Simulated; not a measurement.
**V_Ga-O_N (−2) in a 54-atom cell of GaN (F-43m)**

One charge state (−2) of a complex in GaN (F-43m), run in a cell of 54 host atoms with 1 site emptied and O put on another atom's site.

Calculated with an electronic-structure code; plane-wave PAW DFT, r2SCAN; relaxation and single points of a defect supercell at fixed charge in a uniform background.

## 1. Starting point

The cell holds 53 atoms: 26 Ga, 26 N and 1 O. Cell: a = 9.542 Å, b = 9.542 Å, c = 9.542 Å, α = 60.0°, β = 60.0°, γ = 60.0°. It derives from GaN (space group F-43m). Nearest the centre at fractional (0.375, 0.542, 0.708): O30 at 0.97 Å, Ga46 at 2.45 Å, N34 at 2.45 Å, Ga29 at 2.45 Å, Ga25 at 2.45 Å, N18 at 2.45 Å, N35 at 2.45 Å, N28 at 3.33 Å. The cell carries charge −2.

As a file:

```xyz
53
Lattice="0.0000 6.7473 6.7473 6.7473 0.0000 6.7473 6.7473 6.7473 0.0000" Properties=species:S:1:pos:R:3 pbc="T T T"
Ga    0.0000    0.0000    0.0000
N     1.1245    1.1245    1.1245
Ga    2.2491    2.2491    0.0000
N     3.3736    3.3736    1.1245
Ga    4.4982    4.4982    0.0000
N     5.6227    5.6227    1.1245
Ga    2.2491    0.0000    2.2491
N     3.3736    1.1245    3.3736
Ga    4.4982    2.2491    2.2491
N     5.6227    3.3736    3.3736
Ga    6.7473    4.4982    2.2491
N     7.8718    5.6227    3.3736
Ga    4.4982    0.0000    4.4982
N     5.6227    1.1245    5.6227
Ga    6.7473    2.2491    4.4982
N     7.8718    3.3736    5.6227
Ga    8.9964    4.4982    4.4982
N    10.1209    5.6227    5.6227
Ga    0.0000    2.2491    2.2491
N     1.1245    3.3736    3.3736
Ga    2.2491    4.4982    2.2491
N     3.3736    5.6227    3.3736
Ga    4.4982    6.7473    2.2491
N     5.6227    7.8718    3.3736
Ga    2.2491    2.2491    4.4982
N     3.3736    3.3736    5.6227
Ga    4.4982    4.4982    4.4982
N     5.6227    5.6227    5.6227
Ga    6.7473    6.7473    4.4982
O     7.8718    7.8718    5.6227
Ga    4.4982    2.2491    6.7473
N     5.6227    3.3736    7.8718
Ga    6.7473    4.4982    6.7473
N     7.8718    5.6227    7.8718
N    10.1209    7.8718    7.8718
Ga    0.0000    4.4982    4.4982
N     1.1245    5.6227    5.6227
Ga    2.2491    6.7473    4.4982
N     3.3736    7.8718    5.6227
Ga    4.4982    8.9964    4.4982
N     5.6227   10.1209    5.6227
Ga    2.2491    4.4982    6.7473
N     3.3736    5.6227    7.8718
Ga    4.4982    6.7473    6.7473
N     5.6227    7.8718    7.8718
Ga    6.7473    8.9964    6.7473
N     7.8718   10.1209    7.8718
Ga    4.4982    4.4982    8.9964
N     5.6227    5.6227   10.1209
Ga    6.7473    6.7473    8.9964
N     7.8718    7.8718   10.1209
Ga    8.9964    8.9964    8.9964
N    10.1209   10.1209   10.1209
```

The host's dielectric constants go in as inputs: 6.00 for the electrons alone, 10.56 with the ions, computed on the host (DFPT, PBEsol, on the r2SCAN cell), and a cell off the functional's own equilibrium shifts the ionic part.

The cell's shortest repeat is 9.5 Å.

## 2. Geometry, r2SCAN

Each atom starts 0.05 Å or so off its site in a random direction: a symmetric start keeps its symmetry, and would miss off-centre moves and Jahn–Teller distortions. Forces are taken on a 2×2×2 shifted mesh. The cell holds 2 electrons more than the neutral one, with a uniform background that keeps it neutral on the whole.

Input file qm2.relax/input.yaml:

```yaml
crystal:
  lattice:
    - [0.0, 6.74729083, 6.74729083]
    - [6.74729083, 0.0, 6.74729083]
    - [6.74729083, 6.74729083, 0.0]
  atoms:
    - { symbol: Ga, position: [0.0, 0.0, 0.0] }
    - { symbol: "N", position: [0.08333333, 0.08333333, 0.08333333] }
    - { symbol: Ga, position: [0.0, 0.0, 0.33333333] }
    - { symbol: "N", position: [0.08333333, 0.08333333, 0.41666667] }
    - { symbol: Ga, position: [0.0, 0.0, 0.66666667] }
    - { symbol: "N", position: [0.08333333, 0.08333333, 0.75] }
    - { symbol: Ga, position: [0.0, 0.33333333, 0.0] }
    - { symbol: "N", position: [0.08333333, 0.41666667, 0.08333333] }
    - { symbol: Ga, position: [0.0, 0.33333333, 0.33333333] }
    - { symbol: "N", position: [0.08333333, 0.41666667, 0.41666667] }
    - { symbol: Ga, position: [0.0, 0.33333333, 0.66666667] }
    - { symbol: "N", position: [0.08333333, 0.41666667, 0.75] }
    - { symbol: Ga, position: [0.0, 0.66666667, 0.0] }
    - { symbol: "N", position: [0.08333333, 0.75, 0.08333333] }
    - { symbol: Ga, position: [0.0, 0.66666667, 0.33333333] }
    - { symbol: "N", position: [0.08333333, 0.75, 0.41666667] }
    - { symbol: Ga, position: [0.0, 0.66666667, 0.66666667] }
    - { symbol: "N", position: [0.08333333, 0.75, 0.75] }
    - { symbol: Ga, position: [0.33333333, 0.0, 0.0] }
    - { symbol: "N", position: [0.41666667, 0.08333333, 0.08333333] }
    - { symbol: Ga, position: [0.33333333, 0.0, 0.33333333] }
    - { symbol: "N", position: [0.41666667, 0.08333333, 0.41666667] }
    - { symbol: Ga, position: [0.33333333, 0.0, 0.66666667] }
    - { symbol: "N", position: [0.41666667, 0.08333333, 0.75] }
    - { symbol: Ga, position: [0.33333333, 0.33333333, 0.0] }
    - { symbol: "N", position: [0.41666667, 0.41666667, 0.08333333] }
    - { symbol: Ga, position: [0.33333333, 0.33333333, 0.33333333] }
    - { symbol: "N", position: [0.41666667, 0.41666667, 0.41666667] }
    - { symbol: Ga, position: [0.33333333, 0.33333333, 0.66666667] }
    - { symbol: O, position: [0.41666667, 0.41666667, 0.75] }
    - { symbol: Ga, position: [0.33333333, 0.66666667, 0.0] }
    - { symbol: "N", position: [0.41666667, 0.75, 0.08333333] }
    - { symbol: Ga, position: [0.33333333, 0.66666667, 0.33333333] }
    - { symbol: "N", position: [0.41666667, 0.75, 0.41666667] }
    - { symbol: "N", position: [0.41666667, 0.75, 0.75] }
    - { symbol: Ga, position: [0.66666667, 0.0, 0.0] }
    - { symbol: "N", position: [0.75, 0.08333333, 0.08333333] }
    - { symbol: Ga, position: [0.66666667, 0.0, 0.33333333] }
    - { symbol: "N", position: [0.75, 0.08333333, 0.41666667] }
    - { symbol: Ga, position: [0.66666667, 0.0, 0.66666667] }
    - { symbol: "N", position: [0.75, 0.08333333, 0.75] }
    - { symbol: Ga, position: [0.66666667, 0.33333333, 0.0] }
    - { symbol: "N", position: [0.75, 0.41666667, 0.08333333] }
    - { symbol: Ga, position: [0.66666667, 0.33333333, 0.33333333] }
    - { symbol: "N", position: [0.75, 0.41666667, 0.41666667] }
    - { symbol: Ga, position: [0.66666667, 0.33333333, 0.66666667] }
    - { symbol: "N", position: [0.75, 0.41666667, 0.75] }
    - { symbol: Ga, position: [0.66666667, 0.66666667, 0.0] }
    - { symbol: "N", position: [0.75, 0.75, 0.08333333] }
    - { symbol: Ga, position: [0.66666667, 0.66666667, 0.33333333] }
    - { symbol: "N", position: [0.75, 0.75, 0.41666667] }
    - { symbol: Ga, position: [0.66666667, 0.66666667, 0.66666667] }
    - { symbol: "N", position: [0.75, 0.75, 0.75] }
  host:
    repeats: [3, 3, 3]
    atoms:
      - { symbol: Ga, position: [0.0, 0.0, 0.0] }
      - { symbol: "N", position: [0.25, 0.25, 0.25] }
total_charge: -2
basis:
  ecutwfc: 500
  xc_grid: 2
hamiltonian:
  xc: r2scan
  pseudopotentials: { kind: paw, paw: { folder: soft_1 } }
kpoints:
  mp_grid: { grid: [2, 2, 2], shift: [0.5, 0.5, 0.5] }
scf:
  occupations: { method: fixed }
  max_iter: 100
output:
  forces: true
  charged_corrections:
    epsilon: 6.0
    static_epsilon: 10.56
    defect_position: [0.375, 0.541667, 0.708333]
relax:
  f_tol: 0.02
  max_steps: 80
  random_displacement: { amplitude: 0.05, seed: 7077 }
checkpoint:
  write: "../qm2.relax.run"
  compress: false
  write_wavefunctions: true
  write_every: 100000
```

On the command line:

```bash
dft run input.yaml --threads 4 --pin off --max-ram 15073MiB --backend cpu --events-out ev --progress --plain --runs-dir out
```

Numbers of over 12 decimals in the logs are rounded to 6 here.

Log:

```text
[... repeated set-up lines and file paths are left out, and long positions are rounded to six places ...]
Engine: dft, aarch64-unknown-linux-gnu
Pseudopotentials: kind: paw
Pseudopotential: Ga, paw, valence charge 13, recommended cutoff 500 eV (meta_gga), soft_1/Ga.paw
Pseudopotential: N, paw, valence charge 5, recommended cutoff 500 eV (meta_gga), soft_1/N.paw
Pseudopotential: O, paw, valence charge 6, recommended cutoff 500 eV (meta_gga), soft_1/O.paw
Functional definition: r2SCAN
  parameter k0 = 0.174
  parameter k1 = 0.065
  parameter a1 = 4.9479
  exchange = r2scan_x(k0 = k0, k1 = k1, a1 = a1)
  correlation = r2scan_c
Crystal: 53 atoms, lattice volume = 614.353 Å³
Basis set: ecut = 500 eV, 15593 PW (Γ), exchange–correlation on 144×144×144 points (8 copies of the dense FFT grid, shifted against one another)
Bands: 291, of which v1, the nominal top of the filled ones, is band 238 counted from 1 (237 counted from 0)
Symmetry: 1 space group operations
k-points: 4 of 8 (time reversal used)
Non-local potential: Ga, projectors of the file, l = 0: 2, l = 1: 2, l = 2: 3, l = 3: 1
Non-local potential: N, projectors of the file, l = 0: 2, l = 1: 2, l = 2: 1
Non-local potential: O, projectors of the file, l = 0: 2, l = 1: 2, l = 2: 1
PAW form: soft (Blöchl's): semilocal exchange-correlation on the pseudo side does not see the compensation charge
PAW frozen core: Ga, regenerated for the run's functional (the file was generated under x = pbe(κ = 0.804, μ = 0.219515), c = pbe(β = 0.066725))
PAW frozen core: N, regenerated for the run's functional (the file was generated under x = pbe(κ = 0.804, μ = 0.219515), c = pbe(β = 0.066725))
PAW frozen core: O, regenerated for the run's functional (the file was generated under x = pbe(κ = 0.804, μ = 0.219515), c = pbe(β = 0.066725))
PAW one-centre angular grid: Ga, 590 points (default); XC on 160 Gauss nodes
PAW one-centre angular grid: N, 302 points (default); XC on 160 Gauss nodes
PAW one-centre angular grid: O, 302 points (default); XC on 160 Gauss nodes
Initial density: superposition of atomic densities (chi_scale 0.1, normalization cell, long waves kept (reshape's long-wave potential 0.36 eV rms))
Initial wavefunctions: pseudopotential atomic-orbital guess
Functional: x = r2scan, c = r2scan; τ floored in thin density (d = 2e-4 eV/Å³)
SCF iter   1: F=—  HF=-109139.152736 eV  |F-HF|=—  |Δ(HF+E_count)|=         —  Δρ=1.07e-1  dr2=6.77e1  dr2_τ=7.77e0  ethr=3.10e-3  ⟨swp⟩=4.0  Hψ=3089  notcnv=0  defer=195
preconditioner: auto → Resta (q_TF=auto, 2.615 Å⁻¹)  ε∞=4.5  [insulator: Δε(μ)=1.411 eV  Ē_g=17.426 eV  n_scr=168 (ndim 8)  ℏωp=32.7 eV  f_vac=0.001  ε∞_Penn≈4.5]
SCF iter   2: F=—  HF=-109126.752840 eV  |F-HF|=—  |Δ(HF+E_count)|=    1.24e1  Δρ=4.88e-2  dr2=9.06e0  dr2_τ=1.16e0  ethr=3.10e-3  ⟨swp⟩=3.0  Hψ=2258  notcnv=0  defer=199
SCF iter   3: F=—  HF=-109127.931325 eV  |F-HF|=—  |Δ(HF+E_count)|=    1.18e0  Δρ=1.97e-2  dr2=1.88e0  dr2_τ=1.40e-1  ethr=1.90e-3  ⟨swp⟩=2.2  Hψ=1940  notcnv=0  defer=198
SCF iter   4: F=—  HF=-109127.923951 eV  |F-HF|=—  |Δ(HF+E_count)|=   7.37e-3  Δρ=6.90e-3  dr2=2.45e-1  dr2_τ=3.56e-2  ethr=3.95e-4  ⟨swp⟩=3.5  Hψ=1946  notcnv=0  defer=204
SCF iter   5: F=—  HF=-109127.892279 eV  |F-HF|=—  |Δ(HF+E_count)|=   3.17e-2  Δρ=2.35e-3  dr2=2.12e-2  dr2_τ=9.47e-4  ethr=5.15e-5  ⟨swp⟩=2.2  Hψ=2238  notcnv=0  defer=203
SCF iter   6: F=—  HF=-109127.906673 eV  |F-HF|=—  |Δ(HF+E_count)|=   1.44e-2  Δρ=5.39e-4  dr2=1.74e-3  dr2_τ=8.85e-5  ethr=4.46e-6  ⟨swp⟩=2.0  Hψ=1936  notcnv=0  defer=204
SCF iter   7: F=—  HF=-109127.905717 eV  |F-HF|=—  |Δ(HF+E_count)|=   9.57e-4  Δρ=2.06e-4  dr2=2.64e-4  dr2_τ=1.50e-5  ethr=3.65e-7  ⟨swp⟩=2.2  Hψ=1983  notcnv=0  defer=204
SCF iter   8: F=—  HF=-109127.905751 eV  |F-HF|=—  |Δ(HF+E_count)|=   3.46e-5  Δρ=6.28e-5  dr2=2.29e-5  dr2_τ=1.68e-6  ethr=5.55e-8  ⟨swp⟩=2.0  Hψ=1976  notcnv=0  defer=204
SCF iter   9: F=—  HF=-109127.905772 eV  |F-HF|=—  |Δ(HF+E_count)|=   2.08e-5  Δρ=3.87e-5  dr2=1.07e-5  dr2_τ=1.32e-6  ethr=2.10e-9  ⟨swp⟩=4.0  Hψ=3677  notcnv=0
SCF iter  10: F=-109127.905770 eV  HF=-109127.905772 eV  |F-HF|=1.78e-6  |Δ(HF+E_count)|=   5.45e-7  Δρ=2.13e-5  dr2=2.69e-6  dr2_τ=4.69e-7  ethr=2.10e-9  ⟨swp⟩=4.0  Hψ=3430  notcnv=0
SCF 1 converged in 10 iterations: F = -109127.905770 eV  dr2 = 2.69e-6
  greatest PAW one-centre occupation: 0.995 electrons in one spin orbital (limit 2), on the Ga atom at site 20 (counted from 0), in its partial waves of l = 2
relax step   1: F+E_penalty+E_count = -109127.90576972 eV  Δ(F+E_penalty+E_count) = +0.000e0 eV  max|allowed force component| = 2.300e0 eV/Å  Δτ_max = 0.0000 Å  (10 SCF iters, dr2 threshold 1.00e-5 eV, accepted)
[... the SCF cycles and remarks between the steps are left out from here to the last step ...]
relax step   2: F+E_penalty+E_count = -109129.64210323 eV  Δ(F+E_penalty+E_count) = -1.736e0 eV  max|allowed force component| = 1.099e0 eV/Å  Δτ_max = 0.1409 Å  (6 SCF iters, dr2 threshold 1.00e-4 eV, accepted)
relax step   3: F+E_penalty+E_count = -109130.08595729 eV  Δ(F+E_penalty+E_count) = -4.439e-1 eV  max|allowed force component| = 1.741e-1 eV/Å  Δτ_max = 0.0651 Å  (6 SCF iters, dr2 threshold 7.54e-5 eV, accepted)
relax step   4: F+E_penalty+E_count = -109130.09338430 eV  Δ(F+E_penalty+E_count) = -7.427e-3 eV  max|allowed force component| = 1.119e-1 eV/Å  Δτ_max = 0.0322 Å  (7 SCF iters, dr2 threshold 1.89e-6 eV, accepted)
relax step   5: F+E_penalty+E_count = -109130.09625867 eV  Δ(F+E_penalty+E_count) = -2.874e-3 eV  max|allowed force component| = 3.342e-3 eV/Å  Δτ_max = 0.0072 Å  (6 SCF iters, dr2 threshold 7.82e-7 eV, accepted)
iter 1 solved again at ethr=5.63e-11 eV; its pass at ethr=3.10e-3 eV (dr2=2.68e-7 eV) is discarded
SCF iter   1: F=—  HF=-109130.096259 eV  |F-HF|=—  |Δ(HF+E_count)|=         —  Δρ=6.46e-6  dr2=2.68e-7  dr2_τ=3.42e-8  ethr=5.63e-11  ⟨swp⟩=1.0  Hψ=2952  notcnv=0  defer=191
SCF iter   2: F=-109130.096259 eV  HF=-109130.096259 eV  |F-HF|=5.65e-9  |Δ(HF+E_count)|=   4.30e-8  Δρ=2.08e-6  dr2=3.35e-8  dr2_τ=7.11e-9  ethr=2.10e-11  ⟨swp⟩=2.0  Hψ=4043  notcnv=0
SCF 6 converged in 2 iterations: F = -109130.096259 eV  dr2 = 3.35e-8
relax step   6: F+E_penalty+E_count = -109130.09625883 eV  Δ(F+E_penalty+E_count) = -1.516e-7 eV  max|allowed force component| = 3.331e-3 eV/Å  Δτ_max = 0.0000 Å  (2 SCF iters, accepted)
NSCF: frozen V_eff on 4 k-points
the band table was solved once a step of the walk had ended and its energy, with any forces and stress, was formed, with the checks that follow a solve (4587 applications of the Hamiltonian). They found nothing against the state; [...]
iter 1 solved again at ethr=7.04e-12 eV; its pass at ethr=3.10e-3 eV (dr2=3.35e-8 eV) is discarded
SCF iter   1: F=—  HF=-109130.096259 eV  |F-HF|=—  |Δ(HF+E_count)|=         —  Δρ=2.09e-6  dr2=3.35e-8  dr2_τ=7.12e-9  ethr=7.04e-12  ⟨swp⟩=1.0  Hψ=3236  notcnv=0
SCF iter   2: F=-109130.096259 eV  HF=-109130.096259 eV  |F-HF|=3.01e-9  |Δ(HF+E_count)|=   6.96e-9  Δρ=1.40e-6  dr2=1.60e-8  dr2_τ=2.46e-10  ethr=7.04e-12  ⟨swp⟩=3.0  Hψ=2996  notcnv=0
SCF 7 converged in 2 iterations: F = -109130.096259 eV  dr2 = 1.60e-8
NSCF: frozen V_eff on 4 k-points
the band table was solved once a step of the walk had ended and its energy, with any forces and stress, was formed, with the checks that follow a solve (3557 applications of the Hamiltonian). They found nothing against the state; [...]
SCF converged after 2 iterations
Free energy (F): -109130.096259 eV
Harris-Foulkes:  -109130.096259 eV  (|F-HF|=3.01e-9)
Internal energy: -109130.096259 eV  (E = F + TS)
E sigma→0 (E₀):  -109130.096259 eV
Fermi energy:    10.045338 eV
--- Per-component energies (eV) ---
  E_band       = -600.375098
  E_kinetic    = 6446.513071
  E_local      = -38616.579403  (includes V_loc(G=0)·N_el)
  E_nonlocal   = -1324.420102
  E_hartree    = 24127.880016
  E_xc         = -3101.439378
  E_vxc        = -3769.773211  (∫ρ·V_xc dr)
  E_paw        = -55842.249244  (= ΣΔE_a)
  E_vpaw       = -11799.300387  (= ΣTr[D̂ρ^β])
  E_aug_tail   = 0.000769  (compensation charges beyond the density's cutoff)
  E_vtau       = 207.427274  (kinetic-family band-sum trace: ∫τ·v_τ [+ j·A + Jᵃ·Aᵃ] dr)
  E_ewald      = -40802.021662
  E_core_change = -17.780325  (= ΣΔE_core)
  E_smearing   = -0.000000  (= −TS)
  E_closure    = -0.000000  (closes the sum)
  E_deformation_potential = -35.155329  (in the stress; not in F)
  Σ components = -109130.096259   (vs F -109130.096259, Δ=0.00e0)
--- Forces (eV/Å), atoms counted from 1 ---
  atom   1  Ga    -0.00018168    -0.00049983     0.00066317
  atom   2  N      0.00036408    -0.00038924    -0.00020775
  [... 9 atoms left out ...]
  atom  12  N      0.00021410    -0.00087295    -0.00136259
  [... 5 atoms left out ...]
  atom  18  N     -0.00068675     0.00187038     0.00065516
  [... 6 atoms left out ...]
  atom  25  Ga    -0.00295257    -0.00151907     0.00127111
  [... 2 atoms left out ...]
  atom  28  N     -0.00141539    -0.00178727    -0.00024710
  atom  29  Ga     0.00026272     0.00331557     0.00020197
  atom  30  O     -0.00025144     0.00155781    -0.00003895
  [... 2 atoms left out ...]
  atom  33  Ga    -0.00043882     0.00039699    -0.00024116
  atom  34  N      0.00053575     0.00040658    -0.00052412
  atom  35  N     -0.00046672    -0.00044100    -0.00025277
  [... 10 atoms left out ...]
  atom  46  Ga     0.00059562    -0.00022068    -0.00291587
  [... 7 atoms left out ...]
  max |Σ_I F_I| component: 4.64e-3 eV/Å
--- Charged-cell corrections in eV (Makov–Payne, q = -2.000 e, ε = 10.560) ---
  F (periodic)     = -109130.096259  (uncorrected; the corrections below are reported, never added to it)
  E_corr1          = +0.926584  (monopole, q²α_M/2εL)
  F Makov-Payne    = -109129.169675  (F + E_corr1; no measured alignment; for a localised charge, not one spread in a band: unchecked)
  no potential alignment in this run, which stands beside a crystal: run the host's input off dft write-host-input, and read the two finished runs by dft place-levels (neither reads a slab, a wire or a sheet, whose cell leaves a vacuum)
--- Band table (eV) ---
  k-point 0: bands = ["-10.6535", "-7.7252", "-7.2933", "-7.1505", [... 283 left out ...] "18.3380", "18.5074", "18.6264", "19.4609"]
  k-point 1: bands = ["-10.6532", "-7.5737", "-7.4071", "-7.2784", [... 283 left out ...] "18.1179", "18.1683", "18.6894", "18.9053"]
  [... further k-points left out ...]
--- Relaxed structure (6 steps of the walk, 6 accepted, 0 SCFs on fresh bases) ---
  F+E_penalty+E_count = -109130.09625883 eV   max|allowed force component| = 3.331e-3 eV/Å
  atoms:
    - { symbol: Ga, position: [0.000527, -0.001711, -7.880927175187935e-5] }
    - { symbol: N, position: [0.082745, 0.082892, 0.084230] }
    [... 9 atoms left out ...]
    - { symbol: N, position: [0.083640, 0.416471, 0.750739] }
    [... 5 atoms left out ...]
    - { symbol: N, position: [0.070676, 0.753227, 0.755134] }
    [... 6 atoms left out ...]
    - { symbol: Ga, position: [0.332083, 0.331799, 0.003323] }
    [... 2 atoms left out ...]
    - { symbol: N, position: [0.415933, 0.416473, 0.418469] }
    - { symbol: Ga, position: [0.332068, 0.331812, 0.666897] }
    - { symbol: O, position: [0.425532, 0.387798, 0.760378] }
    [... 2 atoms left out ...]
    - { symbol: Ga, position: [0.334131, 0.669988, 0.337423] }
    - { symbol: N, position: [0.420308, 0.753208, 0.405550] }
    - { symbol: N, position: [0.420329, 0.753254, 0.755147] }
    [... 10 atoms left out ...]
    - { symbol: Ga, position: [0.668467, 0.331823, 0.666899] }
    [... 7 atoms left out ...]
```

Wall time 5.7 min (4 threads of Arm Neoverse V2, shared host); peak memory 5.1 GiB; 22 min of CPU time.

The steps of the relaxation:

| step | energy less that of the first step (eV) | largest force component (eV/Å) |
| --- | --- | --- |
| 1 | 0.0000 | 2.3002 |
| 2 | -1.7363 | 1.0987 |
| 3 | -2.1802 | 0.1741 |
| 4 | -2.1876 | 0.1119 |
| 5 | -2.1905 | 0.0033 |
| 6 | -2.1905 | 0.0033 |

The atoms that moved most (Å, from the sites as typed, ahead of the random displacement, the mean shift of all atoms taken out):

| atom | dx | dy | dz | length |
| --- | --- | --- | --- | --- |
| O30 | -0.126 | 0.126 | -0.126 | 0.218 |
| N35 | 0.056 | 0.055 | 0.056 | 0.096 |
| N18 | 0.055 | -0.055 | -0.055 | 0.095 |
| N34 | -0.054 | -0.055 | 0.055 | 0.095 |
| Ga33 | 0.049 | 0.029 | 0.037 | 0.068 |
| Ga21 | -0.023 | 0.045 | -0.045 | 0.068 |
| Ga17 | 0.037 | 0.029 | 0.049 | 0.068 |
| Ga23 | -0.045 | 0.023 | -0.045 | 0.067 |

The largest force component ends at 0.0033 eV/Å, within the tolerance of 0.02 eV/Å. The energy fell by 2.19 eV, counted from the randomly displaced start.

Neighbours of the ideal centre at the end:

| atom | distance (Å) |
| --- | --- |
| O30 | 1.199 |
| Ga46 | 2.467 |
| Ga29 | 2.471 |
| Ga25 | 2.476 |
| N34 | 2.530 |
| N35 | 2.536 |
| N18 | 2.540 |
| Ga50 | 3.275 |
| Ga33 | 3.278 |
| Ga52 | 3.279 |
| Ga17 | 3.285 |
| Ga31 | 3.286 |
| Ga13 | 3.289 |
| N45 | 3.312 |
| N28 | 3.315 |
| N47 | 3.315 |

(Part 1 of 2 ends here.)

[Logs are printed without paths, hosts, clocks, repeated set-up lines and the standing remarks that a program may print on its own settings, such as how far it seeks lower states.]

[Hosts, paths, dates, database ids (printed as entryN), source tags and the programs' standing remarks are cut or masked in the printed files.]

[A defect's name tells the site on which it was built; relaxed atoms can leave that site.]

[For some hosts the program warned that the k-mesh of the response run may be too coarse for force constants and the static dielectric constant; such warnings are not shown here.]
